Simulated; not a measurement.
## Is Pt(111) film of 5 layers a stable metal?

Question: is the lattice of Pt(111) film of 5 layers stable, and if so, what are its coupling constant and resistivity?

Method: DFT PBE, scalar-relativistic, plane waves, PAW; PAW set soft_1.

### Step 1. Set-up

The cell holds 5 atoms: 5 Pt. Cell: a = 2.772 Å, b = 2.772 Å, c = 20.053 Å, α = 90.0°, β = 90.0°, γ = 120.0°. It derives from Pt. Vacuum lies along c.

### Step 2. Relaxation

Lattice constant and positions set the bands and the force constants, so the cell is relaxed first.

input.yaml reads:

```yaml
crystal:
  lattice:
    - [2.77186, 0.0, 0.0]
    - [-1.38593, 2.4005, 0.0]
    - [0.0, 0.0, 20.05285]
  atoms:
    - { symbol: Pt, position: [0.0, 0.0, 0.2742752] }
    - { symbol: Pt, position: [0.33333333, 0.66666667, 0.3871376] }
    - { symbol: Pt, position: [0.66666667, 0.33333333, 0.5] }
    - { symbol: Pt, position: [0.0, 0.0, 0.6128624] }
    - { symbol: Pt, position: [0.33333333, 0.66666667, 0.7257248] }
  periodic: [true, true, false]
kpoints:
  mp_grid: { grid: [12, 12, 1] }
hamiltonian:
  xc: pbe
  pseudopotentials: { kind: paw, paw: { folder: soft_1 } }
scf:
  occupations: { method: gaussian, width: 0.1 }
output:
  forces: true
  stress: true
  eigenvalues: true
relax:
  adjacent_minimum: "off"
  f_tol: 0.005
  max_steps: 80
  cell: { stress_2d_tol: 0.02 }
```

Started as:

```
$ dft run input.yaml --threads 8 --pin off --max-ram 20480MiB --backend cpu --events-out ev --progress --plain --runs-dir out
```

Numbers of over 12 decimals in the logs are rounded to 6 here.

The program printed:

```text
Warning: crystal.periodic: the lattice vector that does not repeat stood 0.000° off the slab's normal, 20.053 Å along it as the deck builds it. The run solves the slab on a vector along the normal, 41.906 Å long, with every atom where it was (on the deck's vector they left 11.00 Å outside them, and the widest stretch free of ions among them is 2.26 Å). A fractional position that the run reports is one of the run's ce [...]
crystal.periodic: the lattice vector that does not repeat stood 0.000° off the slab's normal, 20.053 Å along it as the deck builds it. The run solves the slab on a vector along the normal, 41.906 Å long, with every atom where it was (on the deck's vector they left 11.00 Å outside them, and the widest stretch free of ions among them is 2.26 Å). A fractional position that the run reports is one of the run's cell, which [...]
Engine: dft, aarch64-unknown-linux-gnu
Pseudopotentials: kind: paw
Pseudopotential: Pt, paw, valence charge 18, recommended cutoff 420 eV (normal), soft_1/Pt.paw
Functional definition: PBE
  parameter kappa = 0.804
  parameter beta = 0.066725
  exchange = pbe_x(kappa = kappa, mu = beta*pi^2/3)
  correlation = pbe_c(beta = beta)
Crystal: 5 atoms, lattice volume = 278.834 Å³
Basis set: ecut = 420 eV, 5481 PW (Γ), exchange–correlation on 40×40×576 points (8 copies of the dense FFT grid, shifted against one another)
Bands: 54, of which v1, the nominal top of the filled ones, is band 45 counted from 1 (44 counted from 0)
Symmetry: 12 space group operations
Space group: P-3m1 (ITA 164), of the structure as read, at distance tolerance 6.5e-5 Å
k-points: 19 of 144
Non-local potential: Pt, projectors of the file, l = 0: 3, l = 1: 2, l = 2: 2, l = 3: 1
PAW form: soft (Blöchl's): semilocal exchange-correlation on the pseudo side does not see the compensation charge
PAW one-centre angular grid: Pt, 590 points (default); XC on 64 Gauss nodes
Initial density: superposition of atomic densities (neutral atoms: chi_scale 0, normalization atom)
Initial wavefunctions: pseudopotential atomic-orbital guess
Functional: x = pbe(κ = 0.804, μ = 0.219515), c = pbe(β = 0.066725)
SCF iter   1: F=—  HF=-62624.047693 eV  |F-HF|=—  |Δ(HF+E_count)|=         —  Δρ=4.73e-2  dr2=8.93e0  ethr=3.10e-3  ⟨swp⟩=16.7  Hψ=7755  notcnv=0  defer=9
preconditioner: auto → LDOS  [metal: Δε(μ)=0.033 eV  Ē_g=7.433 eV  σ=0.100 eV  W_gap=0.19  n_scr=30 (ndim 8)  ℏωp=15.7 eV  f_vac=0.694  D(μ)=9.21/eV (n_scr^D=32)  β→1.0]
SCF iter   2: F=—  HF=-62623.700678 eV  |F-HF|=—  |Δ(HF+E_count)|=   3.47e-1  Δρ=3.83e-2  dr2=6.01e0  ethr=3.10e-3  ⟨swp⟩=3.4  Hψ=2851  notcnv=0  defer=46
SCF iter   3: F=—  HF=-62622.343552 eV  |F-HF|=—  |Δ(HF+E_count)|=    1.36e0  Δρ=7.76e-3  dr2=8.67e-1  ethr=3.10e-3  ⟨swp⟩=3.1  Hψ=2522  notcnv=0  defer=54
SCF iter   4: F=—  HF=-62622.344239 eV  |F-HF|=—  |Δ(HF+E_count)|=   6.87e-4  Δρ=4.16e-3  dr2=2.56e-1  ethr=9.63e-4  ⟨swp⟩=3.2  Hψ=2121  notcnv=0  defer=51
SCF iter   5: F=—  HF=-62622.317911 eV  |F-HF|=—  |Δ(HF+E_count)|=   2.63e-2  Δρ=2.01e-3  dr2=2.75e-2  ethr=2.85e-4  ⟨swp⟩=3.4  Hψ=2185  notcnv=0  defer=51
SCF iter   6: F=—  HF=-62622.316361 eV  |F-HF|=—  |Δ(HF+E_count)|=   1.55e-3  Δρ=5.29e-4  dr2=1.69e-3  ethr=3.06e-5  ⟨swp⟩=3.5  Hψ=2126  notcnv=0  defer=51
SCF iter   7: F=—  HF=-62622.316239 eV  |F-HF|=—  |Δ(HF+E_count)|=   1.23e-4  Δρ=2.39e-4  dr2=1.96e-4  ethr=1.88e-6  ⟨swp⟩=3.6  Hψ=2286  notcnv=0  defer=51
SCF iter   8: F=—  HF=-62622.316294 eV  |F-HF|=—  |Δ(HF+E_count)|=   5.57e-5  Δρ=1.47e-4  dr2=5.85e-5  ethr=2.18e-7  ⟨swp⟩=3.3  Hψ=2316  notcnv=0  defer=51
SCF iter   9: F=—  HF=-62622.316632 eV  |F-HF|=—  |Δ(HF+E_count)|=   3.38e-4  Δρ=5.72e-5  dr2=7.81e-6  ethr=6.50e-8  ⟨swp⟩=3.6  Hψ=2203  notcnv=0  defer=51
SCF iter  10: F=—  HF=-62622.316632 eV  |F-HF|=—  |Δ(HF+E_count)|=   6.45e-7  Δρ=2.04e-5  dr2=4.26e-6  ethr=8.68e-9  ⟨swp⟩=3.2  Hψ=2318  notcnv=0  defer=51
SCF iter  11: F=—  HF=-62622.316632 eV  |F-HF|=—  |Δ(HF+E_count)|=   1.25e-7  Δρ=9.64e-6  dr2=6.83e-7  ethr=4.73e-9  ⟨swp⟩=1.7  Hψ=1265  notcnv=0  defer=51
SCF iter  12: F=—  HF=-62622.316632 eV  |F-HF|=—  |Δ(HF+E_count)|=   1.60e-7  Δρ=2.85e-6  dr2=1.13e-7  ethr=7.59e-10  ⟨swp⟩=3.2  Hψ=1783  notcnv=0  defer=51
iter 13 did not close the SCF: its close was put off until two iterations running show no level that it waits for move by more than its bar (scf_convergence_deferred on its scf_iter line)
SCF iter  13: F=-62622.316632 eV  HF=-62622.316632 eV  |F-HF|=1.05e-8  |Δ(HF+E_count)|=   2.84e-8  Δρ=1.34e-6  dr2=9.37e-9  ethr=1.11e-10  ⟨swp⟩=22.9  Hψ=6311  notcnv=0
iter 14 did not close the SCF: its close was put off until two iterations running show no level that it waits for move by more than its bar (scf_convergence_deferred on its scf_iter line)
SCF iter  14: F=-62622.316632 eV  HF=-62622.316632 eV  |F-HF|=5.25e-9  |Δ(HF+E_count)|=   9.14e-9  Δρ=4.13e-7  dr2=2.23e-9  ethr=1.04e-11  ⟨swp⟩=6.3  Hψ=4203  notcnv=0
SCF iter  15: F=-62622.316632 eV  HF=-62622.316632 eV  |F-HF|=4.80e-10  |Δ(HF+E_count)|=   5.68e-9  Δρ=1.91e-7  dr2=1.60e-10  ethr=2.48e-12  ⟨swp⟩=5.7  Hψ=3904  notcnv=0
SCF 1 converged in 15 iterations: F = -62622.316632 eV  dr2 = 1.60e-10
  greatest PAW one-centre occupation: 1.000 electrons in one spin orbital (limit 2), on the Pt atom at site 2 (counted from 0), in its partial waves of l = 0
relax step   1: F+E_penalty+E_count = -62622.31663190 eV  Δ(F+E_penalty+E_count) = +0.000e0 eV  max|allowed force component| = 5.444e-1 eV/Å  Δτ_max = 0.0000 Å  P = +0.595 N/m  Ω = 278.834 Å³  fix = [c, alpha, beta]  reactions: c +0.000 N/m  (15 SCF iters, dr2 threshold 1.00e-7 eV, accepted)
Crystal: 5 atoms, lattice volume = 277.605 Å³
Basis set: ecut = 420 eV, 5445 PW (Γ), exchange–correlation on 40×40×576 points (8 copies of the dense FFT grid, shifted against one another)
Initial density: handed on by an earlier stage of this run
Initial wavefunctions: those handed on with the density
iter 1 solved again at ethr=4.38e-4 eV; its pass at ethr=3.10e-3 eV (dr2=3.94e-1 eV) is discarded
SCF iter   1: F=—  HF=-62622.408542 eV  |F-HF|=—  |Δ(HF+E_count)|=         —  Δρ=1.08e-2  dr2=3.70e-1  ethr=4.38e-4  ⟨swp⟩=2.5  Hψ=6840  notcnv=0
preconditioner: auto → LDOS  [metal: Δε(μ)=0.019 eV  Ē_g=7.410 eV  σ=0.100 eV  W_gap=0.11  n_scr=30 (ndim 8)  ℏωp=15.8 eV  f_vac=0.685  D(μ)=10.43/eV (n_scr^D=34)  β→1.0]
SCF iter   2: F=—  HF=-62622.405453 eV  |F-HF|=—  |Δ(HF+E_count)|=   3.09e-3  Δρ=5.53e-3  dr2=3.40e-1  ethr=4.11e-4  ⟨swp⟩=3.2  Hψ=2180  notcnv=0
[...]
SCF iter   4: F=—  HF=-62622.386041 eV  |F-HF|=—  |Δ(HF+E_count)|=   8.06e-5  Δρ=2.55e-4  dr2=8.24e-4  ethr=4.34e-6  ⟨swp⟩=3.5  Hψ=2009  notcnv=0
SCF iter   5: F=—  HF=-62622.385972 eV  |F-HF|=—  |Δ(HF+E_count)|=   6.91e-5  Δρ=9.35e-5  dr2=1.36e-4  ethr=9.16e-7  ⟨swp⟩=3.6  Hψ=2006  notcnv=0
SCF iter   6: F=—  HF=-62622.386338 eV  |F-HF|=—  |Δ(HF+E_count)|=   3.67e-4  Δρ=2.84e-5  dr2=5.07e-6  ethr=1.51e-7  ⟨swp⟩=2.3  Hψ=1455  notcnv=0
SCF iter   7: F=—  HF=-62622.386340 eV  |F-HF|=—  |Δ(HF+E_count)|=   1.50e-6  Δρ=1.26e-5  dr2=1.27e-6  ethr=5.63e-9  ⟨swp⟩=3.1  Hψ=2070  notcnv=0
SCF iter   8: F=—  HF=-62622.386340 eV  |F-HF|=—  |Δ(HF+E_count)|=   4.03e-7  Δρ=1.54e-5  dr2=1.00e-6  ethr=5.56e-10  ⟨swp⟩=15.2  Hψ=6618  notcnv=0
SCF iter   9: F=-62622.386340 eV  HF=-62622.386340 eV  |F-HF|=1.73e-7  |Δ(HF+E_count)|=   2.18e-7  Δρ=6.78e-6  dr2=2.28e-7  ethr=5.56e-10  ⟨swp⟩=6.1  Hψ=4852  notcnv=0
SCF 3 converged in 9 iterations: F = -62622.386340 eV  dr2 = 2.28e-7
relax step   3: F+E_penalty+E_count = -62622.38633982 eV  Δ(F+E_penalty+E_count) = -2.621e-2 eV  max|allowed force component| = 1.360e-1 eV/Å  Δτ_max = 0.0311 Å  P = -2.136 N/m  Ω = 275.480 Å³  energy of the carried Pulay correction = +4.857e-4 eV  fix = [c, alpha, beta]  reactions: c -0.000 N/m  (9 SCF iters, dr2 threshold 5.00e-7 eV, accepted)
[...]
relax step   4: F+E_penalty+E_count = -62622.39215754 eV  Δ(F+E_penalty+E_count) = -5.818e-3 eV  max|allowed force component| = 1.333e-2 eV/Å  Δτ_max = 0.0262 Å  P = -0.219 N/m  Ω = 273.248 Å³  energy of the carried Pulay correction = +8.120e-4 eV  fix = [c, alpha, beta]  reactions: c -0.000 N/m  (9 SCF iters, dr2 threshold 5.00e-7 eV, accepted)
[...]
relax step   5: F+E_penalty+E_count = -62622.39222383 eV  Δ(F+E_penalty+E_count) = -6.629e-5 eV  max|allowed force component| = 4.295e-3 eV/Å  Δτ_max = 0.0015 Å  P = +0.121 N/m  Ω = 273.009 Å³  energy of the carried Pulay correction = +8.472e-4 eV  fix = [c, alpha, beta]  reactions: c +0.000 N/m  (6 SCF iters, dr2 threshold 3.32e-8 eV, accepted)
[...]
relax step   6: F+E_penalty+E_count = -62622.39222555 eV  Δ(F+E_penalty+E_count) = -1.725e-6 eV  max|allowed force component| = 1.707e-4 eV/Å  Δτ_max = 0.0008 Å  P = +0.001 N/m  Ω = 273.070 Å³  energy of the carried Pulay correction = +8.382e-4 eV  fix = [c, alpha, beta]  reactions: c +0.000 N/m  (6 SCF iters, dr2 threshold 1.00e-8 eV, accepted)
Initial wavefunctions: pseudopotential atomic-orbital guess (no wavefunctions were taken with the density)
iter 1 solved again at ethr=7.63e-8 eV; its pass at ethr=3.10e-3 eV (dr2=6.87e-5 eV) is discarded
SCF iter   1: F=—  HF=-62622.390978 eV  |F-HF|=—  |Δ(HF+E_count)|=         —  Δρ=3.63e-5  dr2=6.39e-7  ethr=7.63e-8  ⟨swp⟩=7.8  Hψ=13511  notcnv=0
SCF iter   2: F=—  HF=-62622.391322 eV  |F-HF|=—  |Δ(HF+E_count)|=   3.44e-4  Δρ=8.59e-6  dr2=1.43e-7  ethr=7.10e-10  ⟨swp⟩=4.4  Hψ=3171  notcnv=0
SCF iter   3: F=—  HF=-62622.391322 eV  |F-HF|=—  |Δ(HF+E_count)|=   3.68e-8  Δρ=2.95e-6  dr2=2.23e-8  ethr=1.59e-10  ⟨swp⟩=3.1  Hψ=2370  notcnv=0
SCF iter   4: F=—  HF=-62622.391322 eV  |F-HF|=—  |Δ(HF+E_count)|=   1.83e-9  Δρ=5.23e-7  dr2=2.54e-9  ethr=2.48e-11  ⟨swp⟩=3.2  Hψ=2256  notcnv=0
SCF iter   5: F=—  HF=-62622.391322 eV  |F-HF|=—  |Δ(HF+E_count)|=  9.60e-10  Δρ=2.47e-7  dr2=8.38e-10  ethr=2.82e-12  ⟨swp⟩=3.2  Hψ=2109  notcnv=0
SCF iter   6: F=—  HF=-62622.391322 eV  |F-HF|=—  |Δ(HF+E_count)|=  5.38e-10  Δρ=1.57e-7  dr2=4.74e-10  ethr=1.00e-12  ⟨swp⟩=3.2  Hψ=1867  notcnv=0
SCF iter   7: F=—  HF=-62622.391322 eV  |F-HF|=—  |Δ(HF+E_count)|=  9.31e-10  Δρ=6.00e-8  dr2=8.95e-11  ethr=1.00e-12  ⟨swp⟩=1.6  Hψ=1228  notcnv=0
SCF iter   8: F=—  HF=-62622.391322 eV  |F-HF|=—  |Δ(HF+E_count)|=  1.16e-10  Δρ=2.47e-8  dr2=5.68e-12  ethr=1.00e-12  ⟨swp⟩=1.4  Hψ=1233  notcnv=0
SCF iter   9: F=—  HF=-62622.391322 eV  |F-HF|=—  |Δ(HF+E_count)|=  9.46e-11  Δρ=3.15e-8  dr2=7.95e-12  ethr=1.00e-12  ⟨swp⟩=15.6  Hψ=7551  notcnv=0
SCF iter  10: F=-62622.391322 eV  HF=-62622.391322 eV  |F-HF|=4.73e-10  |Δ(HF+E_count)|=  1.46e-11  Δρ=5.69e-9  dr2=1.87e-13  ethr=1.00e-12  ⟨swp⟩=8.6  Hψ=6428  notcnv=0
SCF 7 converged in 10 iterations: F = -62622.391322 eV  dr2 = 1.87e-13
relax step   7: F+E_penalty+E_count = -62622.39132194 eV  Δ(F+E_penalty+E_count) = +9.036e-4 eV  max|allowed force component| = 2.475e-4 eV/Å  Δτ_max = 0.0000 Å  P = +0.017 N/m  Ω = 273.070 Å³  fix = [c, alpha, beta]  reactions: c +0.000 N/m  stress off target by 1.68e-2 N/m on what of the cell is left free  SCF on the basis re-selected at this cell (its energy is not comparable with the rows above)  (10 SCF iters)
basis re-selected at this cell: Δ(F+E_penalty+E_count) = +9.036e-4 eV, ΔP = +0.016 N/m vs the last step (what re-selecting the basis moved, of the pressure what is left beyond the Pulay correction that the steps carried, after the strain that the cell walked since its last selection, with what the two solves' SCF thresholds leave and, on support functions, any second-order correction that the steps lacked; it is no m [...]
SCF converged after 10 iterations
Free energy (F): -62622.391322 eV
Harris-Foulkes:  -62622.391322 eV  (|F-HF|=4.73e-10)
Internal energy: -62622.336965 eV  (E = F + TS)
E sigma→0 (E₀):  -62622.364143 eV
Entropy (-TS):   -0.054357 eV (-10.871 meV/atom)
Fermi energy:    -5.790211 eV
--- Per-component energies (eV) ---
  E_band       = -3238.832374
  E_kinetic    = 2980.863877
  E_local      = -750621.643649  (includes V_loc(G=0)·N_el)
  E_nonlocal   = 1019.086554
  E_hartree    = 373161.950149
  E_xc         = -1159.234729
  E_vxc        = -1353.525820  (∫ρ·V_xc dr)
  E_paw        = -47419.095194  (= ΣΔE_a)
  E_vpaw       = -1587.519301  (= ΣTr[D̂ρ^β])
  E_aug_tail   = 0.005711  (compensation charges beyond the density's cutoff)
  E_ewald      = 359415.730316
  E_smearing   = -0.054357  (= −TS)
  E_closure    = -0.000000  (closes the sum)
  Σ components = -62622.391322   (vs F -62622.391322, Δ=0.00e0)
--- Forces (eV/Å), atoms counted from 1 ---
  atom   1  Pt    -0.00000000     0.00000000    -0.00024755
  atom   2  Pt    -0.00000000     0.00000000    -0.00007597
  atom   3  Pt     0.00000000    -0.00000000     0.00000000
  atom   4  Pt    -0.00000000    -0.00000000     0.00007597
  atom   5  Pt     0.00000000    -0.00000000     0.00024755
  max |Σ_I F_I| component: 4.63e-18 eV/Å
--- 2D stress c σ (N/m, compression-positive) ---
        0.016755       0.000000      -0.000000
        0.000000       0.016755      -0.000000
       -0.000000      -0.000000       0.000000
  P = ½ c Tr σ = 0.0168 N/m
--- Band table (eV; the first three rows and the last of 19) ---
  k-point 0: bands = [... 41 lower, -7.0242, -7.0242, -6.5457, -6.5457, -6.0271, -6.0013, -6.0013, -5.7918, ... 5 higher]
  k-point 1: bands = [... 41 lower, -7.0484, -7.0395, -6.8985, -6.7017, -6.5600, -6.1291, -6.0100, -5.7864, ... 5 higher]
  k-point 2: bands = [... 41 lower, -7.5891, -7.3823, -7.1061, -6.6624, -6.6072, -6.0404, -5.7761, -5.5238, ... 5 higher]
  k-point 18: bands = [... 41 lower, -6.3293, -6.1414, -6.0339, -6.0339, -0.7503, -0.7503, -0.7046, -0.0233, ... 5 higher]
  ° read free of the cell's end (the report's vacuum.weakly_bound_levels)
--- Relaxed structure (6 steps of the walk, 6 accepted, 1 SCFs on fresh bases) ---
  F+E_penalty+E_count = -62622.39132194 eV   max|allowed force component| = 2.475e-4 eV/Å   (the final SCF, on the basis selected at the relaxed cell)
  cell:  # Å, volume = 273.0705 Å³
    - [2.743061, 0, 0]
    - [-1.371531, 2.375561, 0]
    - [0, 0, 41.905702]
  atoms:
    - { symbol: Pt, position: [3.457663921741106e-17, 9.992007308480375e-18, 0.126805] }
    - { symbol: Pt, position: [0.333333, 0.666667, 0.183375] }
    - { symbol: Pt, position: [0.666667, 0.333333, 0.239262] }
    - { symbol: Pt, position: [2.7503042592267437e-17, 9.992007308480375e-18, 0.295148] }
    - { symbol: Pt, position: [0.333333, 0.666667, 0.351718] }
```

Wall time 20 s (8 threads of Arm Neoverse V2, shared host); peak memory 1 GiB.

Relaxation path:

| step | energy less that of the first step (eV) | largest force component (eV/Å) | volume (Å³) |
| --- | --- | --- | --- |
| 1 | 0.0000 | 0.5444 | 278.83 |
| 2 | -0.0435 | 0.3045 | 277.61 |
| 3 | -0.0697 | 0.1360 | 275.48 |
| 4 | -0.0755 | 0.0133 | 273.25 |
| 5 | -0.0756 | 0.0043 | 273.01 |
| 6 | -0.0756 | 0.0002 | 273.07 |
| 7* | -0.0747 | 0.0002 | 273.07 |

Relaxation steps marked * repeat the geometry before them on a plane-wave basis chosen anew for their cell, so energy and pressure can jump there.

Forces are held to the 12 operations that the run works with; a distortion that breaks them can't arise in this run.

| cell as run | before | after | change |
| --- | --- | --- | --- |
| a (Å) | 2.772 | 2.743 | -1.0 % |
| b (Å) | 2.772 | 2.743 | -1.0 % |

The atoms that moved most (Å, along periodic axes as changes of fractional coordinates times the final cell, across vacuum about the mean position):

| atom | dx | dy | dz | length |
| --- | --- | --- | --- | --- |
| Pt5 | 0.000 | 0.000 | 0.186 | 0.186 |
| Pt1 | 0.000 | 0.000 | -0.186 | 0.186 |
| Pt2 | 0.000 | 0.000 | -0.079 | 0.079 |
| Pt4 | 0.000 | 0.000 | 0.079 | 0.079 |

Final coordinates:

```cif
data_structure
_symmetry_space_group_name_H-M 'P 1'
_symmetry_Int_Tables_number 1
_cell_length_a 2.7431
_cell_length_b 2.7431
_cell_length_c 41.9057
_cell_angle_alpha 90.000
_cell_angle_beta 90.000
_cell_angle_gamma 120.000
_cell_volume 273.07
loop_
_atom_site_label
_atom_site_type_symbol
_atom_site_fract_x
_atom_site_fract_y
_atom_site_fract_z
_atom_site_occupancy
Pt1 Pt 0.00000 0.00000 0.12680 1
Pt2 Pt 0.33333 0.66667 0.18338 1
Pt3 Pt 0.66667 0.33333 0.23926 1
Pt4 Pt 0.00000 0.00000 0.29515 1
Pt5 Pt 0.33333 0.66667 0.35172 1
```

Numbers from this step:

```yaml
metallic_on_mesh: yes
gap_on_the_k_mesh: 0 eV
```

The relaxation ends with a largest force component of 2.5e-4 eV/Å.

(Continued in part 2 of 4.)

[Logs are printed without paths, hosts, clocks, repeated set-up lines and the standing remarks that a program may print on its own settings, such as how far it seeks lower states.]

[Hosts, paths, dates, database ids (printed as entryN), source tags and the programs' standing remarks are cut or masked in the printed files.]
